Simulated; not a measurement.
# Fe (Im-3m) as a conductor: channels at the Fermi level, part 2 of 5

Wanted: the ballistic conductance of Fe (Im-3m) along low-index directions, as a figure of merit for narrow wires.

unnamed code; plane-wave DFT, PBE, PAW files, collinear spin; ballistic transport by layer matching (Landauer), zero bias.

So far. Step 2 (The bulk crystal): The pressure of -6.3 GPa shows that this functional would shrink the cell, by an amount that the stiffness sets; the lattice is kept as given.

**3. Current along the normal of (100)**

The cell is set up so that its first two vectors span the (100) plane. A perfect crystal passes every channel, so the count of right-moving states at the Fermi level is the result. The mesh across the current, 28×28, is finer than the density's, because channels open and close sharply across the zone. Energies from -0.27 to 0.27 eV in steps of 0.036 eV cover the slope of the Fermi function at 300 K, so the program can form a conductance.

System of this step: Fe. It takes space group Im-3m (No. 229, cubic). The conventional cell has a = 2.866 Å, b = 2.866 Å, c = 2.866 Å, α = 90.00°, β = 90.00°, γ = 90.00°. Fe has 8 Fe at 2.48 Å nearest. built on the (1 0 0) plane.

Input file input.yaml:

```yaml
crystal:
  lattice:
    - [2.8665, 0.0, 0.0]
    - [0.0, 2.8665, 0.0]
    - [0.0, 0.0, 2.8665]
  atoms:
    - { symbol: Fe, position: [0.0, 0.0, 0.0], spin: 3.0 }
    - { symbol: Fe, position: [0.5, 0.5, 0.5], spin: 3.0 }
magnetization:
  spin_polarized: true
hamiltonian:
  xc: pbe
scf:
  occupations: { method: fermi_dirac, width: 0.1 }
kpoints:
  mp_grid: { grid: [14, 14, 14] }
output:
  transmission:
    leads: [[0, 0]]
    kmesh: [28, 28]
    e_range: [-0.27, 0.27]
    de: 0.036
```

Command:

```bash
> dft run input.yaml --threads 4 --pin off --max-ram 15360MiB --backend cpu --events-out ev --progress --plain --runs-dir out
```

Numbers of over 12 decimals in the logs are rounded to 6 here.

The log of the run:

```text
[...]
Crystal: 2 atoms, lattice volume = 23.554 Å³
Basis set: ecut = 420 eV, 461 PW (Γ)
Bands: 23, of which v1, the nominal top of the filled ones, is band 16 counted from 1 (15 counted from 0)
Symmetry: 96 space group operations
[...]
k-points: 120 of 2744
[...]
Starting moments: Σ|m| = 6 μB on 2 of 2 sites
[...]
SCF iter   1: F=—  HF=-8961.103383 eV  |F-HF|=—  |Δ(HF+E_count)|=         —  Δρ=1.19e-1 (↑1.19e-1 ↓4.52e-2)  dr2=2.52e0  dr2_m=9.02e-1  M=4.317 μB ∫|m|=4.397 μB  β_m=0.30  ethr=3.10e-3  ⟨swp⟩=4.2  Hψ=19995  notcnv=0
[...]
SCF iter  10: F=-8960.985147 eV  HF=-8960.985147 eV  |F-HF|=2.29e-10  |Δ(HF+E_count)|=  8.86e-10  Δρ=7.46e-7 (↑7.24e-7 ↓7.46e-7)  dr2=3.66e-10  dr2_m=7.37e-12  M=4.449 μB ∫|m|=4.702 μB  ethr=2.64e-12  ⟨swp⟩=1.9  Hψ=16878  notcnv=0
SCF 1 converged in 10 iterations: F = -8960.985147 eV  dr2 = 3.66e-10
[...]
transmission: 96 of 960 steps passed
transmission: 192 of 960 steps passed
[...]
transmission: 960 of 960 steps passed
SCF converged after 10 iterations
Magnetization: 4.4492 μB (18.2246 up, 13.7754 down)
Absolute magnetization: 4.7019 μB (∫|ρ↑−ρ↓|, with the PAW one-centre terms)
[...]
Per-site moments (μB) at R_I (Å): [(2.277910, 1.024016), (2.277910, 1.024016)]
Free energy (F): -8960.985147 eV
[...]
Internal energy: -8960.922247 eV  (E = F + TS)
E sigma→0 (E₀):  -8960.953697 eV
Entropy (-TS):   -0.062900 eV (-31.450 meV/atom)
Fermi energy:    17.732657 eV
[...]
--- Band table (eV; the first three rows and the last of 240) ---
  k-point 0 ↑: bands = [... 12 lower, 15.4946, 15.4946, 16.6458, 16.6458, 17.8111, 17.8111, 17.8111, 27.2999, ... 3 higher]
  k-point 1 ↑: bands = [... 12 lower, 15.4937, 15.5223, 16.6007, 16.6636, 17.7251, 17.7251, 17.7808, 26.5629, ... 3 higher]
  k-point 2 ↑: bands = [... 12 lower, 15.4944, 15.6042, 16.4674, 16.7154, 17.4913, 17.4913, 17.6916, 24.9847, ... 3 higher]
  k-point 119 ↓: bands = [... 12 lower, 16.0060, 16.0060, 19.7393, 19.7393, 19.7393, 19.7393, 26.9795, 26.9795, ... 3 higher]
--- Transmission ---
  basis      : 69 plane waves across, 4 finite elements along
  points     : 120, standing for a mesh of 28 x 28
  filling    : by the input's occupations and mesh, since the crystals that have channels conduct as metals do. If one of these is a semiconductor, that mesh has misplaced its level
  energies   : 16 from -0.270000 to 0.270000 eV about the Fermi level, 0.036000 eV apart; the leads are filled to 0.000000 eV, and channels, transmission and decay are at 0.018000 eV
  crystal 0  : Fe2, at the sites [0, 0], period 2.8665 Å: whole cells are its period
    offset         : up to 0.0000 Å between an atom of the period and one for which it stands
    filled         : 16.8 meV over the level at which it is neutral
    channels       : 1.956633e0 up, 8.596939e-1 down
    conductance    : 1.3590e15 S/m² at 300 K; may be off by some 0.0 % by where its bands' edges are placed, 2.6 % from the k-mesh, 1.5 % from the distance to neutral
    slowest decay  : 0.0088 /Å at (0.2857, 0.2143)
```

Run time: 25 s. Hardware: 4 threads of AMD EPYC 9R45, shared host; peak memory 0.46 GiB; 81 s of CPU time.

Numbers from this step:

```yaml
free_energy: -8960.9851 eV
energy_at_zero_smearing: -8960.9537 eV
magnetization: 4.449 μB
absolute_magnetization: 4.702 μB
site_moments: 2.278, 2.278 μB
cell_area: 8.217 Å²
ballistic_conductance_of_the_lead: 1.36e15 S/m²
estimated_errors_of_the_lead_s_conductance: 0, 2.6, 1.5 % (band edges, k-mesh, distance from neutral)
lead_conductance_per_cell: 1.441 G₀
```

Per spin. Open channels, zone mean against energy, zero at the Fermi level:

```tsv
energy (eV)	lead up	lead down
-0.270	2.22	1.15
-0.234	2.17	1.09
-0.198	2.12	1.07
-0.162	2.12	1.02
-0.126	2.09	0.977
-0.090	2.08	0.941
-0.054	2.07	0.931
-0.018	2.08	0.916
0.018	1.96	0.860
0.054	1.89	0.870
0.090	1.73	0.849
0.126	1.58	0.865
0.162	1.38	0.855
0.198	1.32	0.875
0.234	1.21	0.875
0.270	1.10	0.885
```

Open channels over k1 and k2. At -0.0180 eV from the Fermi level (the log's summary may quote the solved energy on the other side of it), spin up.

Values, 12 rows by 16 columns, each cell a mean:
```
2.00 1.51 1.59 2.00 1.39 1.02 1.16 2.63 3.00 1.94 1.00 1.08 1.76 1.88 1.47 1.76
2.00 1.51 1.92 2.00 2.00 1.31 2.10 3.00 3.00 2.84 1.45 1.69 2.00 2.00 1.73 1.69
0.84 1.94 2.00 2.00 2.00 1.96 2.67 3.00 3.00 3.00 2.20 2.00 2.00 2.00 2.00 1.76
0.43 1.12 1.49 1.94 2.00 2.00 2.55 2.67 2.94 2.61 2.24 2.00 2.00 1.76 1.37 1.00
0.43 1.49 2.18 2.59 2.90 2.16 2.08 2.57 2.73 2.41 2.00 2.65 2.71 2.47 1.82 1.24
2.63 2.96 3.00 3.00 3.00 2.76 2.41 4.00 4.00 3.43 2.37 2.94 3.00 3.00 3.00 2.84
1.78 2.59 2.92 3.00 3.06 2.41 2.24 3.71 3.71 3.22 2.06 2.84 3.00 3.00 2.80 2.22
0.43 1.00 1.45 2.10 2.41 2.08 2.00 2.16 2.53 2.04 2.00 2.33 2.29 1.84 1.16 1.00
0.43 1.49 1.88 2.00 2.00 2.00 2.86 2.94 3.00 3.00 2.37 2.00 2.00 1.96 1.80 1.18
1.51 1.92 2.00 2.00 2.00 1.76 2.55 3.00 3.00 3.00 1.94 1.94 2.00 2.00 1.98 1.94
2.00 1.22 1.63 2.00 1.88 1.10 1.61 3.00 3.00 2.59 1.16 1.41 2.00 1.92 1.37 1.57
2.00 1.88 1.88 1.51 0.65 0.57 0.61 2.33 2.94 1.14 0.57 0.57 0.90 1.84 1.86 1.94
```
Columns: k1 (b1) from -0.5 to 0.464; rows upwards: k2 (b2) from -0.5 to 0.464.

Open channels over k1 and k2. At -0.0180 eV from the Fermi level (the log's summary may quote the solved energy on the other side of it), spin down.

Ten even steps from '_' (0.00) to '@' (4.00), each cell a mean:
```
++++==________________--####@@####--________________==++
++::..________________..++++%%++++..________________..::
..__________________..::::::==::::::..__________________
__________________::::::::::::::::::::::________________
________________::::::::::::::::::::::::::______________
____________..::::::::::::::--::::::::::::::..__________
__________..::::::::::::::==++==::::::::::::::..________
________::::::::::::::::==++++++==::::::::::::::::______
==++::::::::::::::::--==============--::::::::::::::::++
######::::::::::::--++++++++++++++++++--::::::::::::####
@@@@@@**::::::::==++++++++++%%++++++++++==::::::::**@@@@
%%####::::::::::::==++++++++++++++++++==::::::::::::####
==**==::::::::::::::--==============--::::::::::::::==**
....____::::::::::::::--++++++++++--::::::::::::::____..
__________::::::::::::::::==++==::::::::::::::::________
____________..::::::::::::::==::::::::::::::..__________
______________..::::::::::::::::::::::::::..____________
__________________::::::::::::::::::::::________________
____________________::::::::--::::::::__________________
==..__________________..====%%====..__________________..
====--________________::####@@####::________________--==
======--______________==++@@@@@@++==______________--====
```
Columns: k1 (b1) from -0.5 to 0.464; rows upwards: k2 (b2) from -0.5 to 0.464.

Spin up, k parallel (0, 0); listed up to 1.5 Å⁻¹. Im kz of the slowest decaying states against energy, zero at the Fermi level:

```tsv
energy (eV)	decay 1 (Å⁻¹)	decay 2 (Å⁻¹)	decay 3 (Å⁻¹)	decay 4 (Å⁻¹)
-0.270	0.647	0.792	1.20	-
-0.234	0.661	0.799	1.20	-
-0.198	0.674	0.806	1.21	-
-0.162	0.687	0.813	1.21	-
-0.126	0.699	0.820	1.21	-
-0.090	0.711	0.826	1.22	-
-0.054	0.723	0.833	1.22	-
-0.018	0.735	0.839	1.22	-
0.018	0.747	0.845	1.23	-
0.054	0.758	0.850	1.23	-
0.090	0.0571	0.0967	0.769	0.856
0.126	0.114	0.195	0.780	0.862
0.162	0.151	0.258	0.791	0.867
0.198	0.179	0.307	0.802	0.872
0.234	0.203	0.350	0.812	0.877
0.270	0.224	0.387	0.823	0.882
```

Spin down, k parallel (0, 0); listed up to 1.5 Å⁻¹. Table of Im kz of the slowest decaying states by energy, zero at the Fermi level:

```tsv
energy (eV)	decay 1 (Å⁻¹)	decay 2 (Å⁻¹)	decay 3 (Å⁻¹)
-0.270	0.266	0.519	1.10
-0.234	0.410	0.521	1.09
-0.198	0.491	0.522	1.08
-0.162	0.523	0.548	1.08
-0.126	0.524	0.594	1.07
-0.090	0.525	0.631	1.06
-0.054	0.526	0.663	1.05
-0.018	0.527	0.691	1.05
0.018	0.528	0.716	1.04
0.054	0.529	0.738	1.03
0.090	0.529	0.759	1.02
0.126	0.530	0.777	1.02
0.162	0.531	0.795	1.01
0.198	0.532	0.811	0.999
0.234	0.532	0.826	0.990
0.270	0.533	0.840	0.981
```

The program's largest error estimate for it is 2.6 %, from the k-mesh.

By hand: G/A = G0 N/A = 7.748×10⁻⁵ S × 1.441 / 8.217×10⁻²⁰ m² = 1.36×10¹⁵ S/m², with N the thermal mean of the channels per spin.

[end of part 2 of 5]

[Logs are printed without paths, hosts, clocks, repeated set-up lines and the standing remarks that a program may print on its own settings, such as how far it seeks lower states.]

[Hosts, paths, dates, database ids (printed as entryN), source tags and the programs' standing remarks are cut or masked in the printed files.]
